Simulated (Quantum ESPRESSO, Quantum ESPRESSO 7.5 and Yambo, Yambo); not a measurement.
## A GW chain in Yambo: GeH (chair-type functionalised monolayer)

Wanted: ground state, empty states, screening and self-energy for GeH (chair-type functionalised monolayer).

Method: PBE and many-body steps on it, plane waves, in Quantum ESPRESSO 7.5 and Yambo 5.3.0.

## 1. Starting point

The cell holds 4 atoms: 2 Ge and 2 H. Its edges and angles: a = 3.919 Å, b = 3.919 Å, c = 17.000 Å, α = 90.0°, β = 90.0°, γ = 120.0°. It derives from  ([{'formula': 'Ge', 'spacegroup': 227, 'source': 'prototype of the bulk crystal'}]). Vacuum lies along c.

The start is a generated structure, not a measured one.

## 2. Relaxation

This step: Quantum ESPRESSO 7.5; DFT, PBE, plane waves, norm-conserving pseudopotentials.

Gaps follow bond lengths, so the structure is brought to rest first.

pw.in

```
&control
  calculation = 'vc-relax'
  prefix = 'x'
  outdir = 'o'
  pseudo_dir = 'pseudo'
  forc_conv_thr = 4e-4
  nstep = 60
/
&system
  ibrav = 0
  nat = 4
  ntyp = 2
  ecutwfc = 89.69999999999999
  nbnd = 21
  force_symmorphic = .true.
  occupations = 'smearing'
  smearing = 'fd'
  degauss = 0.002
/
&electrons
  conv_thr = 1e-9
  electron_maxstep = 80
  mixing_beta = 0.5
/
&ions
/
&cell
  press_conv_thr = 0.3
  cell_dofree = '2Dxy'
/
ATOMIC_SPECIES
  Ge 72.63 Ge.upf
  H 1.008 H.upf
CELL_PARAMETERS angstrom
  3.9192000000 0.0000000000 0.0000000000
  -1.9596000000 3.3941267625 0.0000000000
  0.0000000000 0.0000000000 17.0000000000
ATOMIC_POSITIONS crystal
  Ge 0.3333333333 0.6666666667 0.5235294118
  Ge 0.6666666667 0.3333333333 0.4764705882
  H 0.3333333333 0.6666666667 0.6113470588
  H 0.6666666667 0.3333333333 0.3886529412
K_POINTS automatic
  6 6 1 0 0 0
```

Started as:

```
OMP_NUM_THREADS=1 mpirun -n 8 pw.x -nk 8 -in pw.in > pw.out
```

The program printed:

```text
Program PWSCF v.7.5 starts

     This program is part of the open-source Quantum ESPRESSO suite
     for quantum simulation of materials; please cite
         "P. Giannozzi et al., J. Phys.:Condens. Matter 21 395502 (2009);
         "P. Giannozzi et al., J. Phys.:Condens. Matter 29 465901 (2017);
         "P. Giannozzi et al., J. Chem. Phys. 152 154105 (2020);
     in publications or presentations arising from this work. More details at
     Message from routine setup:
     using ibrav=0 with symmetry is DISCOURAGED, use correct ibrav instead

     Message from routine divide_et_impera:
     suboptimal parallelization: some nodes have no k-points

     G-vector sticks info

     bravais-lattice index     =            0
     lattice parameter (alat)  =       7.4062  a.u.
     unit-cell volume          =    1526.0579 (a.u.)^3
     number of atoms/cell      =            4
     number of atomic types    =            2
     number of electrons       =        30.00
     number of Kohn-Sham states=           21
     kinetic-energy cutoff     =      89.7000  Ry
     charge density cutoff     =     358.8000  Ry
     scf convergence threshold =      1.0E-09
     mixing beta               =       0.5000
     number of iterations used =            8  plain     mixing
     energy convergence thresh.=      1.0E-04
     force convergence thresh. =      4.0E-04
     press convergence thresh. =      3.0E-01
     Exchange-correlation= PBE
                           (   1   4   3   4   0   0   0)
     nstep                     =           60

     celldm(1)=   7.406215  celldm(2)=   0.000000  celldm(3)=   0.000000
     celldm(4)=   0.000000  celldm(5)=   0.000000  celldm(6)=   0.000000

     crystal axes: (cart. coord. in units of alat)
               a(1) = (   1.000000   0.000000   0.000000 )
               a(2) = (  -0.500000   0.866025   0.000000 )
               a(3) = (   0.000000   0.000000   4.337620 )

     reciprocal axes: (cart. coord. in units 2 pi/alat)
               b(1) = (  1.000000  0.577350 -0.000000 )
               b(2) = (  0.000000  1.154701  0.000000 )
               b(3) = (  0.000000 -0.000000  0.230541 )
     Pseudo is Norm-conserving + core correction, Zval = 14.0
     Generated using ONCVPSP code by D. R. Hamann
     Using radial grid of 1560 points,  6 beta functions with:
     Pseudo is Norm-conserving, Zval =  1.0
     Generated using ONCVPSP code by D. R. Hamann
     Using radial grid of 1166 points,  3 beta functions with:
     Ge               14.00    72.63000     Ge( 1.00)
     H                 1.00     1.00800     H ( 1.00)

     12 Sym. Ops., with inversion, found

   Cartesian axes

     site n.     atom                  positions (alat units)
         1        Ge     tau(   1) = (  -0.0000000   0.5773503   2.2708716  )
[...]
Cartesian axes

     site n.     atom                  positions (alat units)
         1        Ge     tau(   1) = (  -0.0000000   0.5996955   2.2625485  )
         2        Ge     tau(   2) = (   0.5193515   0.2998477   2.0750715  )
         3        H      tau(   3) = (  -0.0000000   0.5996955   2.6583388  )
         4        H      tau(   4) = (   0.5193515   0.2998477   1.6792811  )

     number of k points=     7  Fermi-Dirac smearing, width (Ry)=  0.0020
                       cart. coord. in units 2pi/alat
[...]
k(    6) = (   0.1604565   0.4631981   0.0000000), wk =   0.6666667
        k(    7) = (   0.3209130   0.5558377   0.0000000), wk =   0.1111111

     Dense  grid:   188959 G-vectors     FFT dimensions: (  48,  48, 200)

     Initial potential from superposition of free atoms

     starting charge      29.9983, renormalised to      30.0000
     Starting wfcs are   20 randomized atomic wfcs +    1 random wfcs

     per-process dynamical memory:   137.4 Mb

     Self-consistent Calculation

[...]
total energy              =    -359.58705152 Ry
[...]
iteration #  9     ecut=    89.70 Ry     beta= 0.50

     total energy              =    -359.58705152 Ry
     estimated scf accuracy    <          2.0E-10 Ry

     iteration # 10     ecut=    89.70 Ry     beta= 0.50

     End of self-consistent calculation

[...]
k = 0.0000 0.1853 0.0000 ( 23650 PWs)   bands (ev):

[...]
1.8285   1.9477   2.7261   2.8386   3.5064

          k = 0.0000 0.3706 0.0000 ( 23626 PWs)   bands (ev):

   -26.2868 -26.2732 -26.2168 -26.1759 -26.1581 -26.0982 -26.0711 -26.0608
   -26.0139 -25.9935 -12.2005  -9.0492  -5.6021  -4.8172  -3.4307  -0.1458
     2.0169   2.4375   3.4330   4.0972   4.1401

          k =-0.0000-0.5558 0.0000 ( 23584 PWs)   bands (ev):

     [... further k-points ...]

     the Fermi energy is    -1.7069 ev

!    total energy              =    -359.58705152 Ry
     estimated scf accuracy    <          3.1E-12 Ry
     smearing contrib. (-TS)   =      -0.00000000 Ry
     internal energy E=F+TS    =    -359.58705152 Ry

     The total energy is F=E-TS. E is the sum of the following terms:
     one-electron contribution =   -1034.99718883 Ry
     hartree contribution      =     525.66710026 Ry
     xc contribution           =     -88.62346504 Ry
     ewald contribution        =     238.36650209 Ry

     convergence has been achieved in  10 iterations

     Forces acting on atoms (cartesian axes, Ry/au):

[...]
atom    3 type  2   force =     0.00000000   -0.00000000    0.00029693
     atom    4 type  2   force =    -0.00000000    0.00000000   -0.00029693

     Total force =     0.000520     Total SCF correction =     0.000002

     Computing stress (Cartesian axis) and pressure

          total   stress  (Ry/bohr**3)                   (kbar)     P=        0.06
[...]
-0.00000000   0.00000009  -0.00000000           -0.00        0.01       -0.00
   0.00000000   0.00000000   0.00000105            0.00        0.00        0.15

     XML data file, charge density, pseudopotentials, collected wavefunctions

=------------------------------------------------------------------------------=
   JOB DONE.
=------------------------------------------------------------------------------=
```

Wall time 2.3 min (8 MPI ranks of Arm Neoverse V1, shared host); peak memory 1.6 GiB.

Step by step:

```tsv
step	energy less that of the first step (eV)	largest force (eV/Å)	volume (Å³)
1	0.0000	0.9213	226.14
2	-0.0493	0.2947	227.27
3	-0.0701	0.2187	229.22
4	-0.0858	0.2863	231.38
5	-0.1033	0.2546	234.64
6	-0.1171	0.2399	239.58
7	-0.1199	0.1812	241.05
8	-0.1224	0.1431	242.27
9	-0.1244	0.1821	243.01
10	-0.1262	0.1381	243.68
11	-0.1269	0.0496	243.95
12	-0.1270	0.0076	243.98
13	-0.1271	0.0076	243.98
```

```tsv
cell as run	before	after	change
a (Å)	3.919	4.071	+3.9 %
b (Å)	3.919	4.071	+3.9 %
```

The atoms that moved most (Å, along periodic axes as changes of fractional coordinates times the final cell, across vacuum about the mean position):

```tsv
atom	dx	dy	dz	length
Ge2	0.000	0.000	0.033	0.033
Ge1	0.000	0.000	-0.033	0.033
H4	0.000	0.000	-0.026	0.026
H3	0.000	0.000	0.026	0.026
```

## 3. Ground state

The ground-state density comes first.

pw.in

```
&control
  calculation = 'scf'
  prefix = 'x'
  outdir = 'o'
  pseudo_dir = 'pseudo'
  tprnfor = .true.
  tstress = .true.
/
&system
  ibrav = 0
  nat = 4
  ntyp = 2
  ecutwfc = 116.0
  nbnd = 29
  force_symmorphic = .true.
/
&electrons
  conv_thr = 1e-10
  electron_maxstep = 80
  mixing_beta = 0.5
/
ATOMIC_SPECIES
  Ge 72.63 Ge.upf
  H 1.008 H.upf
CELL_PARAMETERS angstrom
  4.0708848537 0.0000000001 0.0000000000
  -2.0354424269 3.5254896992 0.0000000000
  0.0000000000 0.0000000000 17.0000000000
ATOMIC_POSITIONS crystal
  Ge 0.3333333333 0.6666666667 0.5216105840
  Ge 0.6666666667 0.3333333333 0.4783894160
  H 0.3333333333 0.6666666667 0.6128565588
  H 0.6666666667 0.3333333333 0.3871434412
K_POINTS automatic
  9 9 1 0 0 0
```

The program printed:

```text
[banner, memory and clock lines left out]
Program PWSCF v.7.5 starts

     Message from routine setup:
     using ibrav=0 with symmetry is DISCOURAGED, use correct ibrav instead

     G-vector sticks info

     bravais-lattice index     =            0
     lattice parameter (alat)  =       7.6929  a.u.
     unit-cell volume          =    1646.4699 (a.u.)^3
     number of atoms/cell      =            4
     number of atomic types    =            2
     number of electrons       =        46.00
     number of Kohn-Sham states=           29
     kinetic-energy cutoff     =     116.0000  Ry
     charge density cutoff     =     464.0000  Ry
     scf convergence threshold =      1.0E-10
     mixing beta               =       0.5000
     number of iterations used =            8  plain     mixing
     Exchange-correlation= PBE
                           (   1   4   3   4   0   0   0)

     celldm(1)=   7.692857  celldm(2)=   0.000000  celldm(3)=   0.000000
     celldm(4)=   0.000000  celldm(5)=   0.000000  celldm(6)=   0.000000

     crystal axes: (cart. coord. in units of alat)
               a(1) = (   1.000000   0.000000   0.000000 )
               a(2) = (  -0.500000   0.866025   0.000000 )
               a(3) = (   0.000000   0.000000   4.175996 )

     reciprocal axes: (cart. coord. in units 2 pi/alat)
               b(1) = (  1.000000  0.577350 -0.000000 )
               b(2) = ( -0.000000  1.154701  0.000000 )
               b(3) = (  0.000000 -0.000000  0.239464 )
     Pseudo is Norm-conserving + core correction, Zval = 22.0
     Generated using ONCVPSP code by D. R. Hamann
     Using radial grid of 1560 points,  6 beta functions with:
     Pseudo is Norm-conserving, Zval =  1.0
     Generated using ONCVPSP code by D. R. Hamann
     Using radial grid of 1166 points,  3 beta functions with:
     Ge               22.00    72.63000     Ge( 1.00)
     H                 1.00     1.00800     H ( 1.00)

     12 Sym. Ops., with inversion, found

   Cartesian axes

     site n.     atom                  positions (alat units)
         1        Ge     tau(   1) = (  -0.0000000   0.5773503   2.1782439  )
         2        Ge     tau(   2) = (   0.5000000   0.2886751   1.9977524  )
         3        H      tau(   3) = (  -0.0000000   0.5773503   2.5592867  )
         4        H      tau(   4) = (   0.5000000   0.2886751   1.6167096  )

     number of k points=    12
                       cart. coord. in units 2pi/alat
        k(    1) = (   0.0000000   0.0000000   0.0000000), wk =   0.0246914
        k(    2) = (  -0.0000000   0.1283001   0.0000000), wk =   0.1481481
        k(    3) = (  -0.0000000   0.2566001   0.0000000), wk =   0.1481481
        k(    4) = (  -0.0000000   0.3849002   0.0000000), wk =   0.1481481
        k(    5) = (  -0.0000000   0.5132002   0.0000000), wk =   0.1481481
        k(    6) = (   0.1111111   0.1924501   0.0000000), wk =   0.1481481
        k(    7) = (   0.1111111   0.3207501   0.0000000), wk =   0.2962963
        k(    8) = (   0.1111111   0.4490502   0.0000000), wk =   0.2962963
        k(    9) = (   0.1111111   0.5773503   0.0000000), wk =   0.1481481
        k(   10) = (   0.2222222   0.3849002   0.0000000), wk =   0.1481481
        k(   11) = (   0.2222222   0.5132002   0.0000000), wk =   0.2962963
        k(   12) = (   0.3333333   0.5773503   0.0000000), wk =   0.0493827

     Dense  grid:   277967 G-vectors     FFT dimensions: (  54,  54, 225)

     Initial potential from superposition of free atoms

     starting charge      45.9983, renormalised to      46.0000
     Starting wfcs are   28 randomized atomic wfcs +    1 random wfcs

     per-process dynamical memory:   184.2 Mb

     Self-consistent Calculation

     iteration #  1     ecut=   116.00 Ry     beta= 0.50

     Threshold (ethr) on eigenvalues was too large:
     Diagonalizing with lowered threshold

     total energy              =   -1120.88443553 Ry
     estimated scf accuracy    <       0.13457470 Ry

     iteration #  2     ecut=   116.00 Ry     beta= 0.50

     total energy              =   -1120.88362212 Ry
     estimated scf accuracy    <       0.01861513 Ry

     iteration #  3     ecut=   116.00 Ry     beta= 0.50

     total energy              =   -1120.88506149 Ry
     estimated scf accuracy    <       0.00028265 Ry

     iteration #  4     ecut=   116.00 Ry     beta= 0.50

     total energy              =   -1120.88508326 Ry
     estimated scf accuracy    <       0.00004420 Ry

     iteration #  5     ecut=   116.00 Ry     beta= 0.50

     total energy              =   -1120.88508683 Ry
     estimated scf accuracy    <       0.00000088 Ry

     iteration #  6     ecut=   116.00 Ry     beta= 0.50

     total energy              =   -1120.88508701 Ry
     estimated scf accuracy    <       0.00000006 Ry

     iteration #  7     ecut=   116.00 Ry     beta= 0.50

     total energy              =   -1120.88508702 Ry
     estimated scf accuracy    <          4.8E-09 Ry

     iteration #  8     ecut=   116.00 Ry     beta= 0.50

     total energy              =   -1120.88508703 Ry
     estimated scf accuracy    <          1.6E-10 Ry

     iteration #  9     ecut=   116.00 Ry     beta= 0.50

     End of self-consistent calculation

          k = 0.0000 0.0000 0.0000 ( 34725 PWs)   bands (ev):

  -165.0924-165.0908-112.2398-112.2398-112.2310-112.2310-112.1932-112.1927
   -26.0877 -26.0877 -26.0220 -26.0220 -25.9950 -25.9469 -25.8569 -25.8569
   -25.8402 -25.8402 -13.1279  -8.2700  -4.5254  -2.0911  -2.0911  -1.0819
     1.7735   2.0455   2.0455   2.2589   3.2625

          k =-0.0000 0.1283 0.0000 ( 34697 PWs)   bands (ev):

  -165.0924-165.0909-112.2399-112.2396-112.2313-112.2310-112.1932-112.1927
   -26.0939 -26.0916 -26.0166 -26.0128 -25.9971 -25.9442 -25.8657 -25.8646
   -25.8344 -25.8329 -13.0032  -8.2857  -4.5360  -3.3567  -2.3488   0.0220
     1.8120   1.9049   2.5005   2.5363   3.4339

          k =-0.0000 0.2566 0.0000 ( 34731 PWs)   bands (ev):

  -165.0923-165.0910-112.2400-112.2391-112.2319-112.2308-112.1931-112.1927
   -26.1051 -26.0970 -26.0168 -25.9966 -25.9944 -25.9347 -25.8788 -25.8732
   -25.8305 -25.8238 -12.6374  -8.4263  -4.7491  -4.5389  -2.8572   0.2472
     2.1732   2.3102   3.2626   3.4891   3.5529

          k =-0.0000 0.3849 0.0000 ( 34745 PWs)   bands (ev):

     [... further k-points ...]

     highest occupied, lowest unoccupied level (ev):    -2.0911   -1.0819

!    total energy              =   -1120.88508703 Ry
     estimated scf accuracy    <          3.9E-11 Ry

     The total energy is the sum of the following terms:
     one-electron contribution =   -3072.76774460 Ry
     hartree contribution      =    1503.98617189 Ry
     xc contribution           =    -111.50925547 Ry
     ewald contribution        =     559.40574115 Ry

     convergence has been achieved in   9 iterations

     Forces acting on atoms (cartesian axes, Ry/au):

     atom    1 type  1   force =    -0.00000000   -0.00000000    0.00038560
     atom    2 type  1   force =     0.00000000    0.00000000   -0.00038560
     atom    3 type  2   force =    -0.00000000   -0.00000000   -0.00036631
     atom    4 type  2   force =     0.00000000   -0.00000000    0.00036631

     Total force =     0.000752     Total SCF correction =     0.000142
     SCF correction compared to forces is large: reduce conv_thr to get better values

     Computing stress (Cartesian axis) and pressure

          total   stress  (Ry/bohr**3)                   (kbar)     P=       -0.90
  -0.00000585   0.00000000   0.00000000           -0.86        0.00        0.00
   0.00000000  -0.00000585   0.00000000            0.00       -0.86        0.00
   0.00000000   0.00000000  -0.00000670            0.00        0.00       -0.98

     XML data file, charge density, pseudopotentials, collected wavefunctions
```

The job ended after 54 s (8 MPI ranks; peak memory 2.1 GiB; 6.9 min of CPU time).

Numbers from this step:

```
total energy               : -15250.4185 eV
gap                        : 1.009 eV
k of the valence top       : 0, 0, 0
k of the conduction bottom : 0, 0, 0
least direct gap           : 1.009 eV
pressure                   : -0.09 GPa
```

The gap is direct, at Γ.

With these pseudopotential files and this cutoff the stress is not reliable, so the pressure is no result.

(Part 1 of 3 ends here.)

[Paths, hosts, dates, memory and timing lines, banners, echoed tables and standing remarks are left out of the program output.]

[Logs are printed without paths, hosts, clocks, repeated set-up lines and the standing remarks that a program may print on its own settings, such as how far it seeks lower states.]

[Runs of the session that timed out or met a known fault of the program may be left out.]

[Hosts, paths, dates, database ids (printed as entryN), source tags and the programs' standing remarks are cut or masked in the printed files.]
